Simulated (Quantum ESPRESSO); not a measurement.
# Te on Mg(0001), fcc start, 2x2 cell: photoemission fingerprints, part 4 of 6

Aim: how the adsorbate changes the work function, the valence spectrum and the core levels in Te on Mg(0001), fcc start, 2x2 cell.

Quantum ESPRESSO 7.5; DFT, PBE, plane waves, ultrasoft GBRV pseudopotentials, scalar-relativistic.

So far, work function, upper face (eV): step 2 (the clean face: planar potential) 3.76; step 6 (17 atoms, operation self-consistent run) 4.64.

## 7. Projected DOS and spectra

projwfc.x splits the states by atom and shell, which the spectra need, since each shell has its own cross section.

Contents of projwfc.in:

```
&projwfc
  prefix = 'pes'
  outdir = './tmp'
  filpdos = 'pes'
  ngauss = 0
  degauss = 0.01102
  DeltaE = 0.05
  Emin = -29.69
  Emax = 12.31
/
```

Command:

```console
OMP_NUM_THREADS=1 mpirun -n 8 projwfc.x -in projwfc.in > projwfc.out
```

What it wrote:

```text
[banner, memory and clock lines left out]
Program PROJWFC v.7.5 starts

          URL

     ./tmp/pes.save/

     IMPORTANT: XC functional enforced from input :
     Exchange-correlation= PBE
                           (   1   4   3   4   0   0   0)
     Any further DFT definition will be discarded
     Please, verify this is what you really want

     negative rho (up, down):  1.355E-04 0.000E+00

     Adding external electric field

     Computed dipole along edir(3) :
        Dipole               -0.3338 Ry au,         -0.8485 Debye
        Dipole field         -0.0007 Ry au,

        Potential amp.        0.0640 Ry
        Total length         44.5099 bohr

     Gaussian broadening (read from input): ngauss,degauss=   0    0.011020

     Calling projwave ....
     one sub-group per band group will be used

     linear algebra parallelized on   4 procs

  Problem Sizes
  natomwfc =           84
  nx       =           42
  nbnd     =          107
  nkstot   =           20
  npwx     =         3180
  nkb      =          317

     Atomic states used for projection
     (read from pseudopotential files):

     state #   1: atom   1 (Te ), wfc  1 (l=0 m= 1)
     state #   2: atom   1 (Te ), wfc  2 (l=1 m= 1)
     state #   3: atom   1 (Te ), wfc  2 (l=1 m= 2)
     state #   4: atom   1 (Te ), wfc  2 (l=1 m= 3)
     state #   5: atom   2 (Mg ), wfc  1 (l=0 m= 1)
     state #   6: atom   2 (Mg ), wfc  2 (l=1 m= 1)
     state #   7: atom   2 (Mg ), wfc  2 (l=1 m= 2)
     state #   8: atom   2 (Mg ), wfc  2 (l=1 m= 3)
     state #   9: atom   2 (Mg ), wfc  3 (l=0 m= 1)
     state #  10: atom   3 (Mg ), wfc  1 (l=0 m= 1)
     state #  11: atom   3 (Mg ), wfc  2 (l=1 m= 1)
     state #  12: atom   3 (Mg ), wfc  2 (l=1 m= 2)
     state #  13: atom   3 (Mg ), wfc  2 (l=1 m= 3)
     state #  14: atom   3 (Mg ), wfc  3 (l=0 m= 1)
     state #  15: atom   4 (Mg ), wfc  1 (l=0 m= 1)
     state #  16: atom   4 (Mg ), wfc  2 (l=1 m= 1)
     state #  17: atom   4 (Mg ), wfc  2 (l=1 m= 2)
     state #  18: atom   4 (Mg ), wfc  2 (l=1 m= 3)
     state #  19: atom   4 (Mg ), wfc  3 (l=0 m= 1)
     state #  20: atom   5 (Mg ), wfc  1 (l=0 m= 1)
[...]
state #  77: atom  16 (Mg ), wfc  2 (l=1 m= 2)
     state #  78: atom  16 (Mg ), wfc  2 (l=1 m= 3)
     state #  79: atom  16 (Mg ), wfc  3 (l=0 m= 1)
     state #  80: atom  17 (Mg ), wfc  1 (l=0 m= 1)
     state #  81: atom  17 (Mg ), wfc  2 (l=1 m= 1)
     state #  82: atom  17 (Mg ), wfc  2 (l=1 m= 2)
     state #  83: atom  17 (Mg ), wfc  2 (l=1 m= 3)
     state #  84: atom  17 (Mg ), wfc  3 (l=0 m= 1)

 k =   0.0000000000  0.0000000000  0.0000000000
==== e(   1) =   -75.94126 eV ====
     psi = 0.997*[#  20]
    |psi|^2 = 1.000
==== e(   2) =   -75.88575 eV ====
     psi = 0.943*[#  75]+0.018*[#  70]+0.018*[#  80]+0.018*[#  65]
    |psi|^2 = 1.000
==== e(   3) =   -75.88215 eV ====
     psi = 0.330*[#  70]+0.314*[#  80]+0.298*[#  65]+0.055*[#  75]+0.002*[#  79]

    |psi|^2 = 1.000
==== e(   4) =   -75.88095 eV ====
     psi = 0.601*[#  70]+0.357*[#  80]+0.041*[#  65]
    |psi|^2 = 1.000
==== e(   5) =   -75.88091 eV ====
     psi = 0.641*[#  65]+0.309*[#  80]+0.048*[#  70]
    |psi|^2 = 1.000
==== e(   6) =   -75.77802 eV ====
     psi = 0.562*[#   5]+0.272*[#  15]+0.160*[#  10]+0.002*[#  24]+0.001*[#   2]

    |psi|^2 = 1.000
==== e(   7) =   -75.77664 eV ====
     psi = 0.538*[#  15]+0.404*[#   5]+0.055*[#  10]+0.001*[#   9]
    |psi|^2 = 1.000
==== e(   8) =   -75.77609 eV ====
     psi = 0.781*[#  10]+0.186*[#  15]+0.030*[#   5]
    |psi|^2 = 1.000
==== e(   9) =   -75.71112 eV ====
     psi = 0.997*[#  35]
    |psi|^2 = 1.000
==== e(  10) =   -75.63140 eV ====
     psi = 0.990*[#  60]+0.002*[#  45]+0.002*[#  50]+0.002*[#  55]
    |psi|^2 = 1.000
==== e(  11) =   -75.62108 eV ====
     psi = 0.331*[#  45]+0.329*[#  55]+0.328*[#  50]+0.007*[#  60]+0.002*[#  64]

    |psi|^2 = 1.000
==== e(  12) =   -75.61971 eV ====
     psi = 0.629*[#  45]+0.315*[#  55]+0.055*[#  50]
    |psi|^2 = 1.000
==== e(  13) =   -75.61971 eV ====
     psi = 0.612*[#  50]+0.351*[#  55]+0.035*[#  45]
    |psi|^2 = 1.000
==== e(  14) =   -75.59029 eV ====
     psi = 0.450*[#  25]+0.314*[#  40]+0.231*[#  30]+0.002*[#  39]
    |psi|^2 = 1.000
==== e(  15) =   -75.58897 eV ====
     psi = 0.510*[#  25]+0.438*[#  40]+0.051*[#  30]
    |psi|^2 = 1.000
==== e(  16) =   -75.58869 eV ====
     psi = 0.716*[#  30]+0.245*[#  40]+0.037*[#  25]
    |psi|^2 = 1.000
[...]
psi = 0.999*[#  21]
[...]
psi = 0.498*[#  22]+0.497*[#  23]+0.002*[#  13]+0.002*[#  17]
[...]
psi = 0.498*[#  23]+0.497*[#  22]+0.002*[#   8]+0.002*[#  17]
[...]
psi = 0.898*[#  76]+0.034*[#  71]+0.033*[#  81]+0.033*[#  66]
[...]
psi = 0.307*[#  71]+0.297*[#  81]+0.287*[#  66]+0.101*[#  76]+0.002*[#  83]
          +0.002*[#  67]+0.002*[#  72]
[...]
psi = 0.606*[#  71]+0.350*[#  81]+0.041*[#  66]+0.001*[#  72]
[...]
psi = 0.635*[#  66]+0.314*[#  81]+0.048*[#  71]+0.001*[#  67]
[...]
psi = 0.248*[#  73]+0.242*[#  77]+0.228*[#  78]+0.165*[#  82]+0.053*[#  72]
          +0.047*[#  67]+0.016*[#  83]+0.001*[#  68]
[...]
psi = 0.246*[#  68]+0.242*[#  78]+0.228*[#  77]+0.156*[#  82]+0.057*[#  67]
          +0.052*[#  72]+0.016*[#  83]+0.002*[#  73]
[...]
psi = 0.331*[#  83]+0.249*[#  72]+0.247*[#  67]+0.083*[#  68]+0.082*[#  73]
          +0.002*[#  66]+0.002*[#  71]+0.002*[#  81]
[...]
psi = 0.251*[#  72]+0.201*[#  78]+0.187*[#  77]+0.155*[#  83]+0.116*[#  68]
          +0.054*[#  82]+0.033*[#  73]+0.002*[#  67]
[...]
psi = 0.246*[#  67]+0.202*[#  77]+0.188*[#  78]+0.142*[#  83]+0.124*[#  73]
          +0.056*[#  82]+0.039*[#  68]
[...]
psi = 0.333*[#  82]+0.250*[#  73]+0.250*[#  68]+0.085*[#  67]+0.082*[#  72]

[...]
psi = 0.176*[#  72]+0.170*[#  83]+0.152*[#  73]+0.132*[#  67]+0.116*[#  82]
          +0.113*[#  68]+0.072*[#  78]+0.070*[#  77]
[...]
psi = 0.181*[#  67]+0.166*[#  83]+0.151*[#  68]+0.134*[#  72]+0.120*[#  82]
          +0.107*[#  73]+0.071*[#  77]+0.069*[#  78]
[...]
psi = 0.207*[#  18]+0.167*[#   7]+0.145*[#  12]+0.141*[#   6]+0.125*[#  16]
          +0.111*[#  11]+0.058*[#   8]+0.046*[#  13]
[...]
psi = 0.245*[#  13]+0.198*[#   7]+0.147*[#   6]+0.125*[#  16]+0.122*[#  18]
[...]
psi = 0.002*[#   2]
[...]
k =   0.0000000000  0.3849003590  0.0000000000
[...]
psi = 0.998*[#  20]
[...]
psi = 0.542*[#  65]+0.455*[#  70]
[...]
psi = 0.998*[#  35]
[...]
psi = 0.994*[#  60]+0.002*[#  55]
[...]
psi = 0.503*[#  50]+0.495*[#  45]
[...]
psi = 0.999*[#  21]
[...]
psi = 0.991*[#  23]+0.008*[#  22]
[...]
psi = 0.526*[#  66]+0.470*[#  71]
[...]
k =   0.0000000000 -0.5773505385  0.0000000000
[...]
psi = 0.998*[#  20]
[...]
psi = 0.986*[#  75]+0.012*[#  80]
[...]
psi = 0.532*[#  70]+0.466*[#  65]
[...]
psi = 0.986*[#  80]+0.012*[#  75]
[...]
psi = 0.532*[#  65]+0.466*[#  70]
[...]
psi = 0.933*[#  15]+0.064*[#   5]
[...]
psi = 0.998*[#  35]
[...]
psi = 0.996*[#  60]+0.002*[#  55]
[...]
psi = 0.502*[#  45]+0.495*[#  50]
[...]
psi = 0.996*[#  55]+0.002*[#  60]
[...]
psi = 0.502*[#  50]+0.496*[#  45]
[...]
psi = 0.722*[#  25]+0.274*[#  30]
[...]
psi = 0.997*[#  40]
[...]
psi = 1.000*[#  21]
[...]
+0.001*[#   2]
[...]
+0.001*[#   1]
[...]
k =   0.1666666667 -0.0962250898  0.0000000000
[...]
psi = 0.998*[#  20]
[...]
psi = 0.997*[#  35]
[...]
psi = 0.999*[#  21]
[...]
psi = 0.546*[#  81]+0.446*[#  71]+0.004*[#  66]+0.001*[#  83]
[...]
+0.002*[#  81]
[...]
+
[... cut ...]
  84]+0.007*[#   2]+0.007*[#  74]+0.007*[#  64]
[...]
+0.001*[#  49]+0.001*[#   1]
[...]
k =  -0.5000000000  0.2886752693  0.0000000000
[...]
psi = 0.998*[#  20]
[...]
psi = 0.698*[#   5]+0.280*[#  15]+0.020*[#  10]
[...]
psi = 0.658*[#  15]+0.299*[#   5]+0.040*[#  10]
[...]
psi = 0.937*[#  10]+0.060*[#  15]
[...]
psi = 0.998*[#  35]
[...]
psi = 0.996*[#  60]+0.002*[#  50]
[...]
psi = 0.500*[#  45]+0.497*[#  55]
[...]
psi = 0.996*[#  50]+0.002*[#  60]
[...]
psi = 0.501*[#  55]+0.497*[#  45]
[...]
psi = 0.615*[#  40]+0.373*[#  30]+0.009*[#  25]
[...]
psi = 0.989*[#  25]+0.006*[#  40]+0.003*[#  30]
[...]
psi = 0.621*[#  30]+0.377*[#  40]
[...]
psi = 1.000*[#  21]
[...]
psi = 0.721*[#  23]+0.276*[#  22]+0.002*[#  13]
[...]
psi = 0.723*[#  22]+0.276*[#  23]
[...]
psi = 0.978*[#  76]+0.021*[#  66]
[...]
psi = 0.507*[#  71]+0.487*[#  81]+0.002*[#  83]+0.002*[#  72]
[...]
psi = 0.975*[#  66]+0.021*[#  76]+0.002*[#  67]
[...]
psi = 0.509*[#  81]+0.489*[#  71]+0.001*[#  83]
[...]
psi = 0.460*[#  78]+0.289*[#  68]+0.154*[#  77]+0.096*[#  67]
[...]
+0.002*[#  81]
[...]
psi = 0.722*[#  77]+0.241*[#  78]+0.027*[#  67]+0.009*[#  68]
[...]
psi = 0.378*[#  72]+0.370*[#  82]+0.130*[#  73]+0.119*[#  83]
[...]
psi = 0.379*[#  82]+0.371*[#  72]+0.130*[#  83]+0.119*[#  73]
[...]
psi = 0.461*[#  68]+0.289*[#  78]+0.154*[#  67]+0.096*[#  77]
[...]
psi = 0.377*[#  73]+0.371*[#  83]+0.129*[#  82]+0.121*[#  72]
[...]
+0.008*[#   7]
[...]
+0.001*[#  27]+0.001*[#  18]
[...]
psi = 0.744*[#  37]+0.249*[#  38]+0.002*[#  11]
[...]
+0.004*[#  41]
[...]
+0.003*[#  43]+0.003*[#  63]+0.003*[#  27]+0.003*[#  32]
[...]
+0.002*[#  52]+0.002*[#  26]+0.002*[#  57]+0.001*[#  48]
[...]
+0.002*[#  32]+0.002*[#  42]+0.002*[#  27]+0.001*[#  38]
[...]
+0.002*[#  51]+0.001*[#  43]
[...]
+0.001*[#  31]+0.001*[#  41]+0.001*[#  42]+0.001*[#  63]
[...]
+0.004*[#  41]+0.001*[#  32]
[...]
+0.001*[#  31]+0.001*[#  41]
[...]
+0.001*[#  27]
[...]
+0.003*[#  33]+0.002*[#  48]+0.002*[#  58]+0.001*[#  37]
[...]
+0.002*[#  62]
[...]
+0.006*[#  41]+0.005*[#  32]+0.005*[#  43]+0.002*[#  62]
[...]
+0.045*[#  42]+0.002*[#  63]
[...]
+0.013*[#  64]+0.005*[#  54]+0.005*[#  29]
[...]
+0.002*[#  14]+0.001*[#   2]
[...]
+0.002*[#   1]+0.002*[#   9]+0.002*[#  19]
[...]
+0.009*[#  29]+0.002*[#   3]+0.001*[#  64]+0.001*[#   1]
[...]
+0.012*[#  19]+0.012*[#  49]+0.011*[#  59]
[...]
+0.048*[#  49]+0.048*[#  59]+0.041*[#   3]
[...]
+0.008*[#  39]+0.003*[#   1]
[...]
+0.013*[#  79]+0.010*[#   9]+0.010*[#  19]+0.008*[#  29]+0.004*[#   2]
          +0.002*[#  34]+0.002*[#  44]+0.001*[#  14]+0.001*[#  74]+0.001*[#  84]

[...]
+0.005*[#  34]+0.005*[#  44]+0.004*[#   9]+0.004*[#  19]+0.003*[#  64]
          +0.003*[#  39]+0.002*[#  79]+0.001*[#  69]
[...]
+0.008*[#  84]+0.005*[#  34]+0.005*[#  44]+0.002*[#  49]+0.002*[#  59]

[...]
psi = 0.049*[#   2]+0.029*[#  14]+0.022*[#   9]+0.022*[#  19]+0.022*[#  39]
          +0.005*[#  44]+0.004*[#   1]+0.005*[#  34]+0.003*[#   3]+0.002*[#  64]
          +0.002*[#  49]+0.002*[#  59]+0.002*[#  24]
    |psi|^2 = 0.172
==== e(  87) =     1.87664 eV ====
     psi = 0.009*[#  34]+0.009*[#  44]+0.004*[#  74]+0.004*[#  84]+0.003*[#  49]
          +0.003*[#  59]+0.002*[#   9]+0.002*[#  19]+0.002*[#   4]
    |psi|^2 = 0.037
==== e(  88) =     1.92717 eV ====
     psi = 0.023*[#  64]+0.019*[#  54]+0.009*[#   2]+0.008*[#  24]+0.003*[#   9]
          +0.003*[#  19]+0.002*[#  39]+0.001*[#  14]
    |psi|^2 = 0.071
==== e(  89) =     2.32994 eV ====
     psi = 0.102*[#  34]+0.102*[#  44]+0.100*[#  49]+0.100*[#  59]+0.044*[#  74]
          +0.044*[#  84]+0.044*[#   9]+0.044*[#  19]+0.006*[#   4]+0.002*[#   3]

    |psi|^2 = 0.589
==== e(  90) =     2.34829 eV ====
     psi = 0.087*[#  54]+0.080*[#  29]+0.065*[#  39]+0.063*[#  64]+0.058*[#  14]
          +0.057*[#  69]+0.056*[#  79]+0.029*[#  24]+0.008*[#   2]+0.002*[#  34]
          +0.002*[#   1]+0.002*[#   9]+0.002*[#  19]+0.002*[#  44]+0.001*[#   3]

    |psi|^2 = 0.515
==== e(  91) =     2.56477 eV ====
     psi = 0.009*[#  74]+0.009*[#  84]+0.002*[#   4]+0.002*[#   9]+0.002*[#  19]

    |psi|^2 = 0.025
==== e(  92) =     2.58304 eV ====
     psi = 0.007*[#  54]+0.006*[#  29]+0.006*[#  39]+0.004*[#   2]+0.002*[#  64]

    |psi|^2 = 0.028
==== e(  93) =     2.67486 eV ====
     psi = 0.005*[#  54]+0.005*[#  39]+0.002*[#  49]+0.002*[#  59]+0.002*[#   2]
          +0.002*[#  34]+0.002*[#  44]+0.002*[#  24]
    |psi|^2 = 0.024
==== e(  94) =     2.72585 eV ====
     psi = 0.031*[#  64]+0.024*[#  14]+0.024*[#  79]+0
```

Wall time 3.7 s (8 MPI ranks of Arm Neoverse V2, shared host).

This step gave:

* share of occupied states in no projected shell: 0.2237 of the occupied states in the window
* DOS at the Fermi level: 8.249 states/eV/cell

The DOS has structure finer than the step of the table below, so its rows give means over 0.5 eV, whole bins alone (the curve runs from -12.6 to 4.22 eV). Peaks (eV: height): total 1.12: 11.4, 2.22: 11.4, 2.92: 10.7, 3.92: 15.1; Mg 3s -4.18: 6.60, -3.08: 5.60, -2.48: 5.65, -1.68: 5.04; Mg 3p* 1.62: 8.84, 2.32: 9.21, 2.92: 9.49, 3.92: 13.5; Te 5p -2.38: 3.25; Te 5s -10.58: 6.29.

* holds the states left over by the projection beside any projected weight of its own. Table of DOS by E, zero at the Fermi level; means over each step; values in states/eV/cell:

| E (eV) | total | Mg 3s | Mg 3p* | Te 5p | Te 5s |
| --- | --- | --- | --- | --- | --- |
| -11.5 | 0 | 0 | 0 | 0 | 0 |
| -11.0 | 0.528 | 0.0468 | 0.00233 | 0.00409 | 0.474 |
| -10.5 | 3.47 | 0.307 | 0.0118 | 0.0268 | 3.12 |
| -10.0 | 0.00557 | 4.9e-4 | 0 | 4.3e-5 | 0.00502 |
| -9.5 | 0 | 0 | 0 | 0 | 0 |
| -9.0 | 0 | 0 | 0 | 0 | 0 |
| -8.5 | 0 | 0 | 0 | 0 | 0 |
| -8.0 | 0 | 0 | 0 | 0 | 0 |
| -7.5 | 0 | 0 | 0 | 0 | 0 |
| -7.0 | 0.0424 | 0.0418 | 1.7e-4 | 1.0e-4 | 3.6e-4 |
| -6.5 | 1.13 | 1.11 | 0.00502 | 0.00316 | 0.00867 |
| -6.0 | 1.71 | 1.67 | 0.0162 | 0.00959 | 0.0156 |
| -5.5 | 3.07 | 2.95 | 0.0474 | 0.0352 | 0.0394 |
| -5.0 | 3.56 | 3.38 | 0.0834 | 0.0626 | 0.0296 |
| -4.5 | 3.31 | 3.00 | 0.134 | 0.133 | 0.0468 |
| -4.0 | 5.65 | 4.97 | 0.296 | 0.330 | 0.0608 |
| -3.5 | 4.68 | 3.69 | 0.355 | 0.595 | 0.0434 |
| -3.0 | 6.54 | 4.59 | 0.647 | 1.27 | 0.0328 |
| -2.5 | 8.79 | 4.95 | 1.10 | 2.72 | 0.0202 |
| -2.0 | 6.55 | 3.41 | 1.39 | 1.76 | 0.00326 |
| -1.5 | 8.11 | 4.12 | 2.49 | 1.51 | 0.00294 |
| -1.0 | 7.31 | 3.16 | 3.36 | 0.795 | 0.00403 |
| -0.5 | 7.59 | 2.54 | 4.46 | 0.580 | 0.00543 |
| 0.0 | 8.27 | 2.37 | 5.51 | 0.391 | 0.00574 |
| 0.5 | 6.04 | 1.84 | 3.93 | 0.265 | 0.00582 |
| 1.0 | 9.38 | 2.84 | 6.26 | 0.268 | 0.00597 |
| 1.5 | 8.59 | 1.47 | 6.94 | 0.175 | 0.00511 |
| 2.0 | 9.05 | 1.58 | 7.34 | 0.129 | 0.00527 |
| 2.5 | 9.46 | 1.56 | 7.78 | 0.120 | 0.00342 |
| 3.0 | 9.61 | 0.966 | 8.51 | 0.125 | 0.00737 |
| 3.5 | 10.5 | 1.04 | 9.33 | 0.0948 | 0.00581 |

This run's widths, added to any smearing of the DOS itself: Gaussian 0.6 eV, Lorentzian 0.2 eV. Intensity against binding energy, zero at the Fermi level; values in % of the maximum within 13 eV:

| binding energy (eV) | 21.2 eV | 150 eV | 1486.7 eV | 5414.7 eV | 8047.8 eV |
| --- | --- | --- | --- | --- | --- |
| -1 | 1.26 | 2.15 | 1.50 | 0.944 | 0.747 |
| 0 | 14.4 | 32.8 | 18.1 | 10.8 | 8.41 |
| 1 | 44.5 | 69.5 | 51.0 | 32.1 | 25.2 |
| 2 | 85.0 | 83.6 | 85.3 | 57.4 | 45.5 |
| 3 | 66.3 | 82.8 | 75.8 | 49.4 | 39.2 |
| 4 | 25.0 | 64.0 | 45.0 | 26.8 | 21.3 |
| 5 | 10.7 | 41.7 | 26.7 | 15.0 | 11.8 |
| 6 | 5.14 | 23.7 | 15.1 | 8.33 | 6.56 |
| 7 | 1.04 | 4.13 | 2.78 | 1.66 | 1.34 |
| 8 | 0.354 | 1.22 | 0.971 | 0.778 | 0.706 |
| 9 | 0.257 | 1.68 | 1.46 | 1.43 | 1.39 |
| 10 | 0.745 | 20.3 | 18.6 | 20.2 | 20.2 |
| 11 | 1.55 | 49.0 | 44.8 | 49.0 | 49.0 |
| 12 | - | 1.88 | 1.70 | 1.79 | 1.78 |

Maxima picked by a test of local sharpness, so broad peaks and shoulders can be missing; peaks within 0.45 eV of a curve's cut are left out. Valence peaks, by row:

| photon energy (eV) | binding energy (eV) | height (% of the maximum within 13 eV) | main shell | its share (%) |
| --- | --- | --- | --- | --- |
| 21.2 | 2.402 | 100 | Te 5p | 90.49 |
| 150 | 10.6 | 100 | Te 5s | 95.4 |
| 150 | 3.952 | 64.22 | Mg 3s | 82.94 |
| 150 | 2.502 | 94.64 | Mg 3s | 53.71 |
| 1487 | 10.6 | 91.46 | Te 5s | 97.34 |
| 1487 | 2.452 | 100 | Te 5p | 67.98 |
| 5415 | 10.6 | 100 | Te 5s | 98.7 |
| 5415 | 2.452 | 67.76 | Te 5p | 75.71 |
| 8048 | 10.6 | 100 | Te 5s | 99.01 |
| 8048 | 2.452 | 53.82 | Te 5p | 76.6 |

Shapes are the site's partial DOS without matrix elements, which overweights lines from ligand s bands. Table of intensity, Mg L2,3 by emission energy less the core level's binding energy, zero at the Fermi level; read off at these points:

emission energy less the core level's binding energy (eV), intensity, Mg L2,3 (% of the unpolarised maximum) and a bar:
```
   -12.00        0.0 
   -11.50        0.2 
   -11.00        2.4 #
   -10.50        4.1 #
   -10.00        1.0 
    -9.50        0.0 
    -9.00        0.0 
    -8.50        0.0 
    -8.00        0.0 
    -7.50        0.3 
    -7.00        5.3 ##
    -6.50       22.1 #######
    -6.00       41.0 ############
    -5.50       58.4 ##################
    -5.00       68.0 ####################
    -4.50       79.7 ########################
    -4.00       94.2 ############################
    -3.50       90.4 ###########################
    -3.00       98.2 #############################
    -2.78       99.9 ##############################
    -2.50       97.6 #############################
    -2.00       86.1 ##########################
    -1.50       81.8 #########################
    -1.00       68.9 #####################
    -0.50       54.3 ################
     0.00       26.1 ########
     0.50        3.7 #
     1.00        0.1
```

Sums over each group's atoms; left-over states aren't shared out by site. Site centres, by row:

| group | element | shell | occupied states | centre of occupied part (eV) | centre up to the window's top (eV) |
| --- | --- | --- | --- | --- | --- |
| adsorbate | Te | 5s | 1.958 | -10.08 | -9.934 |
| adsorbate | Te | 5p | 5.011 | -2.232 | -1.731 |
| layer 1 | Mg | 3s | 5.214 | -3.33 | -1.861 |
| layer 2 | Mg | 3s | 5.795 | -3.258 | -2.214 |
| layer 3 | Mg | 3s | 5.81 | -3.259 | -2.22 |
| other layers | Mg | 3s | 5.71 | -2.975 | -1.838 |

Shapes are the site's partial DOS without matrix elements, which overweights lines from ligand s bands. Emission peaks, by row:

| line | energy (eV) | height (%) |
| --- | --- | --- |
| Mg L2,3 | -4.002 | 94.41 |
| Mg L2,3 | -2.752 | 100 |

The spectra weight each projected shell by its atomic cross section (Dirac–Hartree–Slater) and angular factor, for unpolarised light with the analyser at 90° from the beam. Broadening, on top of any smearing of the DOS itself: a Gaussian of 0.6 eV and a Lorentzian of 0.2 eV plus 0 times the binding energy (full widths), Fermi edge at 300 K. Each atom is damped by exp[−depth/(λ cos θ)], θ = 0° from the normal, λ from the universal curve. Curves are cut 10 eV under the photon energy, above any shell that the free atom's threshold puts out of reach, or at the lower edge of the window: 11.2 eV at 21.2 eV, 12.6 eV at 150 eV, 12.6 eV at 1486.7 eV, 12.6 eV at 5414.7 eV and 12.6 eV at 8047.8 eV. A star in tables and legends marks shells that hold the states left over by the projection (22.4 % of the filled ones), a stand-in for orbitals that the files don't project on. Dipole terms alone, which is rough above 3 keV; no background, satellites or final-state effects.

Share of each shell in the spectrum's area (%), by photon energy:

| shell | 21.2 eV | 150 eV | 1486.7 eV | 5414.7 eV | 8047.8 eV |
| --- | --- | --- | --- | --- | --- |
| Te 5s | 0.6 | 18.7 | 21.2 | 32.5 | 38.2 |
| Te 5p | 79.4 | 17.5 | 38.5 | 40.1 | 37.8 |
| Mg 3s | 18.6 | 54.9 | 39.4 | 27.2 | 23.9 |
| Mg 3p* | 1.4 | 9.0 | 0.8 | 0.2 | 0.1 |

At the Fermi level the DOS is 8.25 states/eV a cell.

[end of part 4 of 6]

[Logs are printed without paths, hosts, clocks, repeated set-up lines and the standing remarks that a program may print on its own settings, such as how far it seeks lower states.]

[Hosts, paths, dates, database ids (printed as entryN), source tags and the programs' standing remarks are cut or masked in the printed files.]

[Maps of the electrostatic potential energy from the unnamed code leave out the sawtooth potential of an applied field or a dipole correction, so their vacuum need not be flat; work functions include it.]
